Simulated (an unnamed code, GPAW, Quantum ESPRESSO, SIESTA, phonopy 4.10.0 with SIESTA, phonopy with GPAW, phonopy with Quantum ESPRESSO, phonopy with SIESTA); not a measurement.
# RbPt (P-6m2): frozen phonons in the unit cell, part 2 of 2

Aim: the zone-centre modes of RbPt (P-6m2) from the forces on displaced atoms, in more than one program.

Quantum ESPRESSO 7.5; DFT LDA, scalar-relativistic, plane waves, JTH PAW pseudopotentials (first level; the others are named where they enter).

So far, highest optical zone-centre mode (no LO-TO term) (cm⁻¹): step 5 (force constants by phonopy, Quantum ESPRESSO LDA (own cell)) 142; step 7 (force constants by phonopy, GPAW LDA) 137.

The structure was built from a prototype and need not be the compound's stable phase.

### 9. Displaced cells, SIESTA LDA DZP

Strictly confined atomic orbitals (DZP) keep the basis small; forces then carry an error of the basis and a ripple from the real-space grid.

This step: DFT LDA, numerical atomic orbitals (DZP), PseudoDojo norm-conserving pseudopotentials converted to PSML (SIESTA 5.4.2).

Input file forces.py:

```python
import os
import numpy as np
from ase.io import read, write
from ase.units import Rydberg
from ase.calculators.siesta import Siesta
from ase.calculators.siesta.parameters import Species
from glob import glob

def calculator(label):
    return Siesta(label='siesta', directory=label, command='mpirun -n 4 siesta < PREFIX.fdf > PREFIX.out', xc='PW92', basis_set='DZP',
                  energy_shift=0.005 * Rydberg, mesh_cutoff=800 * Rydberg, spin='non-polarized', pseudo_path=os.path.abspath('pseudo'), symlink_pseudos=True,
                  species=[Species(symbol=e, basis_set='DZP', pseudopotential=e + '.psml') for e in ['Rb', 'Pt']],
                  fdf_arguments={'kgrid.MonkhorstPack': ['18 0 0 0.0', '0 18 0 0.0', '0 0 8 0.0'], 'SCF.DM.Tolerance': 1e-6, 'MaxSCFIterations': 200, 'SCF.MustConverge': True,
                                 'ElectronicTemperature': '0.1 eV', 'SCF.Mixer.Weight': 0.2, 'SCF.Mixer.History': 8, 'Diag.ParallelOverK': True,
                                 'Grid.CellSampling': ['0.5 0.5 0.0', '0.5 0.0 0.5', '0.0 0.5 0.5']})

forces = []
for name in sorted(glob('POSCAR-*')):
    atoms = read(name, format='vasp')
    atoms.calc = calculator(name.replace('POSCAR', 'disp'))
    forces.append(atoms.get_forces())
    print(name, 'energy', round(atoms.get_potential_energy(), 6), 'eV  largest force', round(float(abs(forces[-1]).max()), 5), 'eV/A', flush=True)
np.save('forces.npy', np.array(forces))
```

Input file POSCAR:

```
Rb Pt
 1.0000000000000000
     3.0072864968488267    0.0000000000000000    0.0000000000000000
    -1.5036432734244130    2.6043864882952388    0.0000000000000000
     0.0000000000000000    0.0000000000000000    5.3972990999999997
 Rb  Pt 
   1   1
Direct
  0.0000000000000000  0.0000000000000000  0.5000000000000000
  0.6666666666666667  0.3333333333333333  0.0000000000000000
```

Input file displace.py:

```python
import phonopy
from phonopy.interface.calculator import read_crystal_structure, write_supercells_with_displacements

cell, info = read_crystal_structure('POSCAR', interface_mode='vasp')
ph = phonopy.Phonopy(cell, supercell_matrix=[1, 1, 1], primitive_matrix='P')
ph.generate_displacements(distance=0.02)
write_supercells_with_displacements('vasp', ph.supercell, ph.supercells_with_displacements)
ph.save('phonopy_disp.yaml')
print(len(ph.supercells_with_displacements), 'displaced supercells of', len(ph.supercell), 'atoms')
```

On the command line:

```console
$ python displace.py
$ python forces.py
```

Log:

```text
POSCAR-001 energy -4291.024042 eV  largest force 0.12516 eV/A
POSCAR-002 energy -4291.024035 eV  largest force 0.12517 eV/A
```

Hardware: 4 MPI ranks of Arm Neoverse V1, shared host.

Numbers from this step:

```
net force left over, by displaced cell : 9.00e-5, 3.30e-4 eV/Å
```

The largest force component is 0.13 eV/Å.

### 10. Force constants by phonopy, SIESTA LDA DZP

Input file phonons.py:

```python
import numpy as np
import phonopy

ph = phonopy.load('phonopy_disp.yaml', produce_fc=False, is_nac=False)
f = np.load('forces.npy')
ph.forces = f - f.mean(axis=1, keepdims=True)
ph.produce_force_constants()
ph.symmetrize_force_constants()
ph.run_qpoints([[0, 0, 0]])
print('THz', np.round(ph.qpoints.frequencies[0], 3))
ph.set_irreps([0, 0, 0], degeneracy_tolerance=0.05)
ph.show_irreps()
```

On the command line:

```console
$ python phonons.py
```

Log:

```text
THz [0.    0.    0.    1.76  1.76  5.426]

-------------------------------
  Irreducible representations
-------------------------------
q-point: [0. 0. 0.]
Point group: -6m2
Point group at q-point: -6m2

Original rotation matrices:

     1         2         3         4         5         6
 --------  --------  --------  --------  --------  --------
  1  0  0  -1  1  0   0 -1  0   1  0  0  -1  1  0   0 -1  0
  0  1  0  -1  0  0   1 -1  0   0  1  0  -1  0  0   1 -1  0
  0  0  1   0  0 -1   0  0  1   0  0 -1   0  0  1   0  0 -1

     7         8         9        10        11        12
 --------  --------  --------  --------  --------  --------
[...]
Transformation matrix:

 1.000 -0.000  0.000
 0.000  1.000  0.000
 0.000  0.000  1.000

Rotation matrices after transformation matrix:

     E        S3        C3        sgh       C3        S3
 --------  --------  --------  --------  --------  --------
[...]
C'2       sgv       C'2       sgv       C'2       sgv
 --------  --------  --------  --------  --------  --------
[...]
-1  0  0   1 -1  0   0  1  0  -1  0  0   1 -1  0   0  1  0
  0  0 -1   0  0  1   0  0 -1   0  0  1   0  0 -1   0  0  1

Character table:

  1 (  -0.000): Not found. Try adjusting tolerance value in IRREPS.
    ( 3,   0.0) ( 2, 180.0) ( 0,   0.0) ( 1,   0.0) ( 0,   0.0) ( 2, 180.0)
    ( 1, 180.0) ( 1,   0.0) ( 1, 180.0) ( 1,   0.0) ( 1, 180.0) ( 1,   0.0)

  4 (   1.760): E'
    ( 2,   0.0) ( 1, 180.0) ( 1, 180.0) ( 2,   0.0) ( 1, 180.0) ( 1, 180.0)
    ( 0,   0.0) ( 0,   0.0) ( 0,   0.0) ( 0,   0.0) ( 0,   0.0) ( 0,   0.0)

  6 (   5.426): A2''
    ( 1,   0.0) ( 1, 180.0) ( 1,   0.0) ( 1, 180.0) ( 1,   0.0) ( 1, 180.0)
    ( 1, 180.0) ( 1,   0.0) ( 1, 180.0) ( 1,   0.0) ( 1, 180.0) ( 1,   0.0)
```

Numbers from this step:

| Item | Value |
| --- | --- |
| highest optical zone-centre mode (no LO-TO term) | 181.0 cm⁻¹ |
| lowest optical zone-centre mode | 58.7 cm⁻¹ |

No LO-TO term; unit eigenvectors of the mass-weighted matrix. Modes at Γ, with each element's share of the kinetic energy:

```csv
mode,frequency (cm⁻¹),Rb %,Pt %
1,0.0,30,70
2,0.0,30,70
3,0.0,30,70
4,58.7,70,30
5,58.7,70,30
6,181.0,70,30
```

The highest optical mode goes from 142 cm⁻¹ in the first level to 181 cm⁻¹ in the same cell.

### 11. The two compared: Quantum ESPRESSO LDA JTH PAW 40 (own cell) and SIESTA LDA DZP

Modes are paired by rank here, not by symmetry.

Numbers from this step:

```yaml
root_mean_square_difference: 28.36 cm⁻¹
largest_difference: 38.85 cm⁻¹
```

Mode numbers are those of the first run; the acoustic modes at Γ are left out. Frequencies side by side, by row:

```csv
q (reciprocal lattice),mode,Quantum ESPRESSO LDA JTH PAW 40 (own cell) (cm⁻¹),SIESTA LDA DZP (cm⁻¹)
0 0 0,4,37.44,58.7
0 0 0,5,37.44,58.7
0 0 0,6,142.1,181
```

The largest difference on the solved modes is 38.9 cm⁻¹, 27 % of the first level's highest frequency, between 142 and 181 cm⁻¹ as paired by rank. With one functional a miss of this size is no scatter between programs: it points to the atomic-orbital basis or the pseudopotentials of the second run.

### 12. The ladder

Results are set side by side.

Optical modes at the zone centre, no LO-TO term. Levels:

```csv
level,volume (Å³/atom),highest (cm⁻¹),median (cm⁻¹),lowest optical (cm⁻¹),imaginary modes
Quantum ESPRESSO LDA JTH PAW 40 (own cell),21.14,142.1,37.4,37.4,0
GPAW LDA 600,21.14,137.1,34.8,34.8,0
SIESTA LDA DZP,21.14,181,58.7,58.7,0
```

The highest mode spans 137.1 to 181.0 cm⁻¹ over the rows.

### 13. Outcome

```
space group after relaxation                                                : P-6m2
highest and lowest optical mode, Quantum ESPRESSO LDA JTH PAW 40 (own cell) : 142 and 37 cm⁻¹
highest and lowest optical mode, GPAW LDA 600                               : 137 and 35 cm⁻¹
highest and lowest optical mode, SIESTA LDA DZP                             : 181 and 59 cm⁻¹
highest optical zone-centre mode (no LO-TO term) (first level)              : 142.1 cm⁻¹
```

What this shows: With Quantum ESPRESSO LDA the optical modes of RbPt at the zone centre run from 37 to 142 cm⁻¹, so it is stable at Γ. In the first level's cell, GPAW LDA 600 misses Quantum ESPRESSO LDA JTH PAW 40 by 2.5 %, and SIESTA LDA DZP, the farthest, misses it by 20 % of its highest frequency (root mean square). GPAW LDA 600 and SIESTA LDA DZP stand 22 % apart by the same measure. The levels ran on unlike k meshes (15×15×8 and 18×18×8), which enters the differences in a metal. Where modes are paired by rank, a crossing of modes can hide larger changes than these shares show. No row of the table has an imaginary mode at the zone centre; other wavevectors were not solved. These are harmonic frequencies at zero temperature: anharmonic shifts and linewidths and thermal expansion are left out. Spin-orbit coupling is left out, which can matter for the heavy elements here. In a metal the frequencies hang on the k mesh and the smearing, most of all near Kohn anomalies. The runs are without spin polarisation, although the cell has an odd electron count or an open d or f shell, so a magnetic state was not tested. The unnamed code's run uses PAW files made for PBE under another functional. The structure is a hypothetical one, built on a prototype. The electrons are smeared by 0.1 eV in the forces, which acts like an electron temperature; in a metal or semimetal, modes can move by several per cent with it and with the k mesh.

[Host names and launcher messages were left out of these logs when they were recorded.]

[Logs are printed without paths, hosts, clocks, repeated set-up lines and the standing remarks that a program may print on its own settings, such as how far it seeks lower states.]

[Hosts, paths, dates, database ids (printed as entryN), source tags and the programs' standing remarks are cut or masked in the printed files.]
